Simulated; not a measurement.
## Pd(100) / 5 layers LiH / Pd(100) under bias

How does Pd(100) / 5 layers LiH / Pd(100) conduct as the bias rises, and where does the voltage fall?

Method: plane-wave DFT, PBE+D3(BJ), PAW files; relaxation of a short slab with its lowest layers held; PAW set soft_1, in the first sound run; inputs show where later runs differ.

## 1. Set-up

The cell holds 18 atoms: 8 Pd, 5 H and 5 Li. Cell: a = 2.751 Å, b = 2.751 Å, c = 39.091 Å, α = 90.0°, β = 90.0°, γ = 90.0°. It derives from LiH and Pd. Vacuum lies along c.

## 2. Relaxing the junction's middle

The distances at the junction aren't known in advance. A short slab of four layers a side finds them cheaply; its lowest layers are held. D3(BJ) dispersion is added in case the barrier binds weakly; it also acts between the metal's atoms, where it tends to overbind.

File input.yaml:

```yaml
crystal:
  lattice:
    - [2.7505039575, 0.0, 0.0]
    - [0.0, 2.7505039575, 0.0]
    - [0.0, 0.0, 39.0914958131]
  atoms:
    - { symbol: Pd, position: [0.5, 0.5, 0.1534860684] }
    - { symbol: Pd, position: [0.0, 0.0, 0.2032385775] }
    - { symbol: Pd, position: [0.5, 0.5, 0.2529910865] }
    - { symbol: Pd, position: [0.0, 0.0, 0.3027435956] }
    - { symbol: H, position: [0.0, 0.0, 0.3519934884] }
    - { symbol: Li, position: [0.5, 0.5, 0.3519934884] }
    - { symbol: H, position: [0.5, 0.5, 0.4068109857] }
    - { symbol: Li, position: [0.0, 0.0, 0.4068109857] }
    - { symbol: H, position: [0.0, 0.0, 0.4616284829] }
    - { symbol: Li, position: [0.5, 0.5, 0.4616284829] }
    - { symbol: H, position: [0.5, 0.5, 0.5164459801] }
    - { symbol: Li, position: [0.0, 0.0, 0.5164459801] }
    - { symbol: H, position: [0.0, 0.0, 0.5712634774] }
    - { symbol: Li, position: [0.5, 0.5, 0.5712634774] }
    - { symbol: Pd, position: [0.0, 0.0, 0.6205133702] }
    - { symbol: Pd, position: [0.5, 0.5, 0.6702658793] }
    - { symbol: Pd, position: [0.0, 0.0, 0.7200183883] }
    - { symbol: Pd, position: [0.5, 0.5, 0.7697708974] }
kpoints:
  mp_grid: { grid: [9, 9, 1] }
hamiltonian:
  xc: pbe
  dispersion: d3bj
  pseudopotentials: { kind: paw, paw: { folder: soft_1 } }
scf:
  occupations: { method: fermi_dirac, width: 0.1 }
relax:
  f_tol: 0.03
  max_steps: 80
  constraints: [{ sites: [0, 1] }]
output:
  write_potential: true
  write_density: true
  volumetric_format: npy
```

Command:

```
$ dft run input.yaml --threads 4 --pin off --max-ram 15360MiB --backend cpu --events-out ev --progress --plain --runs-dir out
```

Numbers of over 12 decimals in the logs are rounded to 6 here.

What it wrote:

```text
Warning: crystal.symmetry: narrowed to the stabiliser of the relax constraints — unitary ops 16 → 8; lowered at sites 0, 1, 16, 17 (the operations that carried what is held of a site onto what its image site leaves free; the constrained walk keeps no symmetry that its constraints do not admit)
Engine: dft, x86_64-unknown-linux-gnu
Pseudopotentials: kind: paw
Pseudopotential: Pd, paw, valence charge 18, recommended cutoff 420 eV (normal), soft_1/Pd.paw
Pseudopotential: H, paw, valence charge 1, recommended cutoff 420 eV (normal), soft_1/H.paw
Pseudopotential: Li, paw, valence charge 3, recommended cutoff 420 eV (normal), soft_1/Li.paw
Functional definition: PBE
  parameter kappa = 0.804
  parameter beta = 0.066725
  exchange = pbe_x(kappa = kappa, mu = beta*pi^2/3)
  correlation = pbe_c(beta = beta)
Crystal: 18 atoms, lattice volume = 295.738 Å³
Basis set: ecut = 420 eV, 5911 PW (Γ), exchange–correlation on 40×40×540 points (8 copies of the dense FFT grid, shifted against one another)
Bands: 100, of which v1, the nominal top of the filled ones, is band 82 counted from 1 (81 counted from 0)
Symmetry: 8 space group operations
k-points: 15 of 81
Non-local potential: Pd, projectors of the file, l = 0: 2, l = 1: 2, l = 2: 2, l = 3: 1
Non-local potential: H, projectors of the file, l = 0: 2, l = 1: 1
Non-local potential: Li, projectors of the file, l = 0: 3, l = 1: 2, l = 2: 1
PAW form: soft (Blöchl's): semilocal exchange-correlation on the pseudo side does not see the compensation charge
PAW one-centre angular grid: Pd, 590 points (default); XC on 64 Gauss nodes
PAW one-centre angular grid: H, 110 points (default); XC on 64 Gauss nodes
PAW one-centre angular grid: Li, 110 points (default); XC on 96 Gauss nodes
Initial density: superposition of atomic densities (neutral atoms: chi_scale 0, normalization atom)
Initial wavefunctions: pseudopotential atomic-orbital guess
Functional: x = pbe(κ = 0.804, μ = 0.219515), c = pbe(β = 0.066725)
SCF iter   1: F=—  HF=-56928.135801 eV  |F-HF|=—  |Δ(HF+E_count)|=         —  Δρ=2.06e-1  dr2=2.99e3  ethr=3.10e-3  ⟨swp⟩=12.1  Hψ=7635  notcnv=0  defer=4
preconditioner: auto → LDOS  [metal: Δε(μ)=0.030 eV  Ē_g=5.452 eV  σ=0.100 eV  W_gap=0.07  n_scr=74 (ndim 8)  ℏωp=20.5 eV  f_vac=0.310  D(μ)=16.01/eV (n_scr^D=146)  β→1.0]
SCF iter   2: F=—  HF=-56907.377856 eV  |F-HF|=—  |Δ(HF+E_count)|=    2.08e1  Δρ=1.30e-1  dr2=6.76e1  ethr=3.10e-3  ⟨swp⟩=4.0  Hψ=4162  notcnv=0  defer=23
SCF iter   3: F=—  HF=-56895.731089 eV  |F-HF|=—  |Δ(HF+E_count)|=    1.16e1  Δρ=3.52e-2  dr2=8.00e0  ethr=3.10e-3  ⟨swp⟩=3.1  Hψ=3935  notcnv=0  defer=71
SCF iter   4: F=—  HF=-56895.025583 eV  |F-HF|=—  |Δ(HF+E_count)|=   7.06e-1  Δρ=1.23e-2  dr2=2.85e0  ethr=3.10e-3  ⟨swp⟩=2.1  Hψ=2531  notcnv=0  defer=65
SCF iter   5: F=—  HF=-56894.960778 eV  |F-HF|=—  |Δ(HF+E_count)|=   6.48e-2  Δρ=6.69e-3  dr2=8.65e-1  ethr=1.74e-3  ⟨swp⟩=2.2  Hψ=1593  notcnv=0  defer=65
SCF iter   6: F=—  HF=-56894.896774 eV  |F-HF|=—  |Δ(HF+E_count)|=   6.40e-2  Δρ=4.74e-3  dr2=1.65e-1  ethr=5.28e-4  ⟨swp⟩=2.2  Hψ=1901  notcnv=0  defer=70
SCF iter   7: F=—  HF=-56894.889332 eV  |F-HF|=—  |Δ(HF+E_count)|=   7.44e-3  Δρ=1.64e-3  dr2=7.78e-2  ethr=1.01e-4  ⟨swp⟩=2.1  Hψ=2149  notcnv=0  defer=71
SCF iter   8: F=—  HF=-56894.887386 eV  |F-HF|=—  |Δ(HF+E_count)|=   1.95e-3  Δρ=7.02e-4  dr2=2.33e-2  ethr=4.74e-5  ⟨swp⟩=1.9  Hψ=1869  notcnv=0  defer=66
SCF iter   9: F=—  HF=-56894.885809 eV  |F-HF|=—  |Δ(HF+E_count)|=   1.58e-3  Δρ=4.67e-4  dr2=6.02e-3  ethr=1.42e-5  ⟨swp⟩=1.7  Hψ=1659  notcnv=0  defer=66
SCF iter  10: F=—  HF=-56894.885428 eV  |F-HF|=—  |Δ(HF+E_count)|=   3.81e-4  Δρ=2.75e-4  dr2=3.88e-4  ethr=3.67e-6  ⟨swp⟩=2.0  Hψ=1760  notcnv=0  defer=65
SCF iter  11: F=—  HF=-56894.885408 eV  |F-HF|=—  |Δ(HF+E_count)|=   1.93e-5  Δρ=9.16e-5  dr2=7.67e-5  ethr=2.37e-7  ⟨swp⟩=2.1  Hψ=2161  notcnv=0  defer=66
SCF iter  12: F=-56894.885395 eV  HF=-56894.885408 eV  |F-HF|=1.33e-5  |Δ(HF+E_count)|=   3.40e-7  Δρ=4.76e-5  dr2=1.53e-5  ethr=1.37e-8  ⟨swp⟩=12.2  Hψ=13906  notcnv=0
SCF 1 converged in 12 iterations: F = -56894.885395 eV  dr2 = 1.53e-5
  greatest PAW one-centre occupation: 1.000 electrons in one spin orbital (limit 2), on the Li atom at site 5 (counted from 0), in its partial waves of l = 0
relax step   1: F+E_penalty+E_count = -56894.88539459 eV  Δ(F+E_penalty+E_count) = +0.000e0 eV  max|allowed force component| = 1.083e0 eV/Å  Δτ_max = 0.0000 Å  (12 SCF iters, dr2 threshold 2.25e-5 eV, accepted)
Initial density: handed on by an earlier stage of this run
Initial wavefunctions: those handed on with the density
iter 1 solved again at ethr=2.16e-3 eV; its pass at ethr=3.10e-3 eV (dr2=3.55e0 eV) is discarded
SCF iter   1: F=—  HF=-56895.213571 eV  |F-HF|=—  |Δ(HF+E_count)|=         —  Δρ=1.55e-2  dr2=3.44e0  ethr=2.16e-3  ⟨swp⟩=1.0  Hψ=5716  notcnv=0  defer=62
preconditioner: auto → LDOS  [metal: Δε(μ)=0.008 eV  Ē_g=6.964 eV  σ=0.100 eV  W_gap=0.02  n_scr=74 (ndim 8)  ℏωp=20.5 eV  f_vac=0.307  D(μ)=14.45/eV (n_scr^D=128)  β→1.0]
SCF iter   2: F=—  HF=-56895.162385 eV  |F-HF|=—  |Δ(HF+E_count)|=   5.12e-2  Δρ=7.55e-3  dr2=2.44e-1  ethr=2.10e-3  ⟨swp⟩=2.1  Hψ=2145  notcnv=0  defer=62
SCF iter   3: F=—  HF=-56895.113955 eV  |F-HF|=—  |Δ(HF+E_count)|=   4.84e-2  Δρ=3.45e-3  dr2=1.52e-1  ethr=1.49e-4  ⟨swp⟩=2.1  Hψ=3029  notcnv=0  defer=74
SCF iter   4: F=—  HF=-56895.096907 eV  |F-HF|=—  |Δ(HF+E_count)|=   1.70e-2  Δρ=1.39e-3  dr2=2.16e-2  ethr=9.29e-5  ⟨swp⟩=2.0  Hψ=1947  notcnv=0  defer=74
SCF iter   5: F=—  HF=-56895.095243 eV  |F-HF|=—  |Δ(HF+E_count)|=   1.66e-3  Δρ=4.82e-4  dr2=3.08e-3  ethr=1.32e-5  ⟨swp⟩=2.1  Hψ=1692  notcnv=0  defer=74
SCF iter   6: F=—  HF=-56895.095073 eV  |F-HF|=—  |Δ(HF+E_count)|=   1.71e-4  Δρ=2.65e-4  dr2=6.56e-4  ethr=1.88e-6  ⟨swp⟩=1.9  Hψ=1891  notcnv=0  defer=74
SCF iter   7: F=—  HF=-56895.095062 eV  |F-HF|=—  |Δ(HF+E_count)|=   1.10e-5  Δρ=1.14e-4  dr2=1.79e-4  ethr=4.00e-7  ⟨swp⟩=1.7  Hψ=1528  notcnv=0  defer=74
SCF iter   8: F=-56895.095046 eV  HF=-56895.095061 eV  |F-HF|=1.43e-5  |Δ(HF+E_count)|=   9.75e-7  Δρ=3.27e-5  dr2=1.61e-5  ethr=4.47e-8  ⟨swp⟩=11.0  Hψ=12568  notcnv=0
SCF 2 converged in 8 iterations: F = -56895.095046 eV  dr2 = 1.61e-5
  greatest PAW one-centre occupation: 1.000 electrons in one spin orbital (limit 2), on the Li atom at site 13 (counted from 0), in its partial waves of l = 0
relax step   2: F+E_penalty+E_count = -56895.09504646 eV  Δ(F+E_penalty+E_count) = -2.097e-1 eV  max|allowed force component| = 2.358e-1 eV/Å  Δτ_max = 0.1926 Å  (8 SCF iters, dr2 threshold 7.33e-5 eV, accepted)
[...]
SCF iter  10: F=-56895.140157 eV  HF=-56895.140159 eV  |F-HF|=2.35e-6  |Δ(HF+E_count)|=   1.55e-7  Δρ=1.74e-5  dr2=2.60e-6  ethr=2.12e-9  ⟨swp⟩=11.5  Hψ=11493  notcnv=0
SCF 3 converged in 10 iterations: F = -56895.140157 eV  dr2 = 2.60e-6
relax step   3: F+E_penalty+E_count = -56895.14015678 eV  Δ(F+E_penalty+E_count) = -4.511e-2 eV  max|allowed force component| = 3.229e-1 eV/Å  Δτ_max = 0.1939 Å  (10 SCF iters, dr2 threshold 3.48e-6 eV, accepted)
[... from here on, the SCF cycles and remarks between the steps are left out ...]
relax step   4: F+E_penalty+E_count = -56895.19589291 eV  Δ(F+E_penalty+E_count) = -5.574e-2 eV  max|allowed force component| = 1.166e-1 eV/Å  Δτ_max = 0.2000 Å  (10 SCF iters, dr2 threshold 6.52e-6 eV, accepted)
relax step   5: F+E_penalty+E_count = -56895.23272913 eV  Δ(F+E_penalty+E_count) = -3.684e-2 eV  max|allowed force component| = 3.609e-2 eV/Å  Δτ_max = 0.1950 Å  (11 SCF iters, dr2 threshold 1.77e-6 eV, accepted)
relax step   6: F+E_penalty+E_count = -56895.25812563 eV  Δ(F+E_penalty+E_count) = -2.540e-2 eV  max|allowed force component| = 4.610e-2 eV/Å  Δτ_max = 0.1944 Å  (13 SCF iters, accepted)
relax step   7: F+E_penalty+E_count = -56895.27051904 eV  Δ(F+E_penalty+E_count) = -1.239e-2 eV  max|allowed force component| = 6.964e-2 eV/Å  Δτ_max = 0.1946 Å  (13 SCF iters, accepted)
relax step   8: F+E_penalty+E_count = -56895.27159079 eV  Δ(F+E_penalty+E_count) = -1.072e-3 eV  max|allowed force component| = 8.331e-2 eV/Å  Δτ_max = 0.1190 Å  (10 SCF iters, dr2 threshold 4.85e-6 eV, accepted)
relax step   9: F+E_penalty+E_count = -56895.27180267 eV  Δ(F+E_penalty+E_count) = -2.119e-4 eV  max|allowed force component| = 9.251e-2 eV/Å  Δτ_max = 0.0259 Å  (7 SCF iters, dr2 threshold 6.94e-6 eV, accepted)
relax step  10: F+E_penalty+E_count = -56895.27363477 eV  Δ(F+E_penalty+E_count) = -1.832e-3 eV  max|allowed force component| = 2.226e-3 eV/Å  Δτ_max = 0.0220 Å  (6 SCF iters, dr2 threshold 8.56e-6 eV, accepted)
iter 1 solved again at ethr=3.39e-9 eV; its pass at ethr=3.10e-3 eV (dr2=5.56e-6 eV) is discarded
SCF iter   1: F=—  HF=-56895.273461 eV  |F-HF|=—  |Δ(HF+E_count)|=         —  Δρ=2.31e-5  dr2=5.56e-6  ethr=3.39e-9  ⟨swp⟩=1.2  Hψ=3573  notcnv=0  defer=89
preconditioner: auto → LDOS  [metal: Δε(μ)=0.022 eV  Ē_g=7.107 eV  σ=0.100 eV  W_gap=0.05  n_scr=74 (ndim 8)  ℏωp=20.5 eV  f_vac=0.334  D(μ)=15.50/eV (n_scr^D=138)  β→1.0]
SCF iter   2: F=—  HF=-56895.273640 eV  |F-HF|=—  |Δ(HF+E_count)|=   1.79e-4  Δρ=2.19e-5  dr2=3.60e-6  ethr=3.39e-9  ⟨swp⟩=2.2  Hψ=2632  notcnv=0  defer=89
SCF iter   3: F=—  HF=-56895.273639 eV  |F-HF|=—  |Δ(HF+E_count)|=   3.98e-7  Δρ=9.25e-6  dr2=8.75e-7  ethr=2.20e-9  ⟨swp⟩=2.1  Hψ=2549  notcnv=0  defer=89
SCF iter   4: F=—  HF=-56895.273639 eV  |F-HF|=—  |Δ(HF+E_count)|=   3.49e-8  Δρ=3.19e-6  dr2=1.10e-7  ethr=5.34e-10  ⟨swp⟩=1.5  Hψ=1551  notcnv=0  defer=89
SCF iter   5: F=-56895.273639 eV  HF=-56895.273639 eV  |F-HF|=6.26e-10  |Δ(HF+E_count)|=   4.65e-9  Δρ=7.99e-7  dr2=6.33e-9  ethr=6.10e-11  ⟨swp⟩=9.5  Hψ=9842  notcnv=0
SCF 11 converged in 5 iterations: F = -56895.273639 eV  dr2 = 6.33e-9
relax step  11: F+E_penalty+E_count = -56895.27363938 eV  Δ(F+E_penalty+E_count) = -4.601e-6 eV  max|allowed force component| = 2.312e-3 eV/Å  Δτ_max = 0.0000 Å  (5 SCF iters, accepted)
NSCF: frozen V_eff on 15 k-points
the band table was solved once a step of the walk had ended and its energy, with any forces and stress, was formed, with the checks that follow a solve (7307 applications of the Hamiltonian). They found nothing against the state; the energy, forces and stress were not computed again (output.eigenvalues in the input reference)
WARN: The output density's exchange-correlation potential varies sharply where the density is thin. Do not read a vacuum level from v_tot or v_xc, or from such a field of the output density. On a cell that repeats whose density bears no net charge and no dipole along the vacuum's axis use v_es (v_loc + v_h of the components); under efield.dipole_correction with no amplitude use v_es + v_field, which holds any externa [...]
SCF converged after 5 iterations
Free energy (F): -56895.273639 eV
Harris-Foulkes:  -56895.273639 eV  (|F-HF|=6.26e-10)
Internal energy: -56894.788062 eV  (E = F + TS)
E sigma→0 (E₀):  -56895.030850 eV
Entropy (-TS):   -0.485578 eV (-26.977 meV/atom)
Fermi energy:    6.833804 eV
--- Per-component energies (eV) ---
  E_band       = -3317.773932
  E_kinetic    = 3748.299787
  E_local      = -211093.849004  (includes V_loc(G=0)·N_el)
  E_nonlocal   = 2872.426834
  E_hartree    = 103091.965781
  E_xc         = -1200.458234
  E_vxc        = -1520.660525  (∫ρ·V_xc dr)
  E_paw        = -30612.504652  (= ΣΔE_a)
  E_vpaw       = -3507.933761  (= ΣTr[D̂ρ^β])
  E_aug_tail   = -0.001632  (compensation charges beyond the density's cutoff)
  E_ewald      = 76305.704178
  E_disp       = -6.371120  (pairwise vdW)
  E_smearing   = -0.485578  (= −TS)
  E_closure    = -0.000000  (closes the sum)
  Σ components = -56895.273639   (vs F -56895.273639, Δ=0.00e0)
--- Forces (eV/Å), atoms counted from 1 ---
  atom   1  Pd    -0.00000000    -0.00000000    -0.02212303
  atom   2  Pd     0.00000000     0.00000000     0.01233478
  atom   3  Pd    -0.00000000     0.00000000    -0.00048859
  atom   4  Pd     0.00000000     0.00000000     0.00027921
  atom   5  H      0.00000000     0.00000000     0.00058565
  atom   6  Li     0.00000000     0.00000000     0.00018281
  atom   7  H      0.00000000     0.00000000     0.00227688
  atom   8  Li    -0.00000000     0.00000000    -0.00017826
  atom   9  H     -0.00000000     0.00000000    -0.00033991
  atom  10  Li     0.00000000    -0.00000000     0.00061833
  atom  11  H      0.00000000     0.00000000     0.00080520
  atom  12  Li     0.00000000    -0.00000000     0.00231239
  atom  13  H      0.00000000    -0.00000000     0.00079936
  atom  14  Li     0.00000000     0.00000000     0.00127421
  atom  15  Pd     0.00000000     0.00000000     0.00084249
  atom  16  Pd    -0.00000000     0.00000000    -0.00001785
  atom  17  Pd     0.00000000    -0.00000000     0.00006393
  atom  18  Pd     0.00000000    -0.00000000     0.00074436
  max |Σ_I F_I| component: 2.80e-5 eV/Å
--- Band table (eV; the first three rows and the last of 15) ---
  k-point 0: bands = [... 78 lower, 6.2523, 6.4515, 6.4546, 6.5270, 6.8007, 6.8017, 6.8508, 6.8508, ... 14 higher]
  k-point 1: bands = [... 78 lower, 6.1767, 6.2060, 6.2907, 6.2948, 6.6878, 6.6883, 6.9105, 6.9108, ... 14 higher]
  k-point 2: bands = [... 78 lower, 6.1196, 6.1224, 6.1479, 6.2188, 6.6358, 6.6362, 6.8829, 6.8837, ... 14 higher]
  k-point 14: bands = [... 78 lower, 7.2879, 7.2911, 7.3246, 7.3325, 7.9840, 8.6981, 9.0392, 9.4008, ... 14 higher]
--- Relaxed structure (11 steps of the walk, 11 accepted, 0 SCFs on fresh bases) ---
  F+E_penalty+E_count = -56895.27363938 eV   max|allowed force component| = 2.312e-3 eV/Å
  atoms:
    - { symbol: Pd, position: [0.500000, 0.500000, 0.1534860684] }
    - { symbol: Pd, position: [0.0, 0.0, 0.2032385775] }
    - { symbol: Pd, position: [0.500000, 0.500000, 0.253402] }
    - { symbol: Pd, position: [5.258697416043581e-18, 0, 0.304648] }
    - { symbol: H, position: [-9.779747359148845e-18, 0, 0.348452] }
    - { symbol: Li, position: [0.500000, 0.500000, 0.347842] }
    - { symbol: H, position: [0.500000, 0.500000, 0.397607] }
    - { symbol: Li, position: [-2.3342703255917474e-17, 0, 0.398358] }
    - { symbol: H, position: [-3.940916654101601e-17, 0, 0.447357] }
    - { symbol: Li, position: [0.500000, 0.500000, 0.447351] }
    - { symbol: H, position: [0.500000, 0.500000, 0.497098] }
    - { symbol: Li, position: [-5.547484177798425e-17, 0, 0.496356] }
    - { symbol: H, position: [-6.884853446856693e-17, 0, 0.546330] }
    - { symbol: Li, position: [0.500000, 0.500000, 0.546919] }
    - { symbol: Pd, position: [-8.383066453590421e-17, 0.0, 0.590155] }
    - { symbol: Pd, position: [0.500000, 0.500000, 0.641442] }
    - { symbol: Pd, position: [-7.834899485782282e-17, 0.0, 0.691645] }
    - { symbol: Pd, position: [0.500000, 0.500000, 0.741500] }
```

It took 2.2 min on 4 threads of AMD EPYC 7R13 (Zen 3), shared host; peak memory 1.1 GiB.

The steps of the relaxation:

```
step  energy less that of the first step (eV)  largest force component (eV/Å)
   1                                   0.0000                          1.0827
   2                                  -0.2097                          0.2358
   3                                  -0.2548                          0.3229
   4                                  -0.3105                          0.1166
   5                                  -0.3473                          0.0361
   6                                  -0.3727                          0.0461
   7                                  -0.3851                          0.0696
   8                                  -0.3862                          0.0833
   9                                  -0.3864                          0.0925
  10                                  -0.3882                          0.0022
  11                                  -0.3882                          0.0023
```

The atoms that moved most (Å):

| atom | dx | dy | dz | length |
| --- | --- | --- | --- | --- |
| Pd15 | 0.000 | 0.000 | -1.187 | 1.187 |
| Pd16 | 0.000 | 0.000 | -1.127 | 1.127 |
| Pd17 | 0.000 | 0.000 | -1.109 | 1.109 |
| Pd18 | 0.000 | 0.000 | -1.105 | 1.105 |
| H13 | 0.000 | 0.000 | -0.975 | 0.975 |
| Li14 | 0.000 | 0.000 | -0.952 | 0.952 |
| Li12 | 0.000 | 0.000 | -0.785 | 0.785 |
| H11 | 0.000 | 0.000 | -0.756 | 0.756 |

Numbers from this step:

```
free energy             : -56895.2736 eV
energy at zero smearing : -56895.0309 eV
Fermi energy            : 6.834 eV
```

The largest force component on a free atom ends at 0.0023 eV/Å, under the tolerance of 0.03, after 11 steps.

(Part 1 of 2 ends here.)

[Logs are printed without paths, hosts, clocks, repeated set-up lines and the standing remarks that a program may print on its own settings, such as how far it seeks lower states.]

[Hosts, paths, dates, database ids (printed as entryN), source tags and the programs' standing remarks are cut or masked in the printed files.]
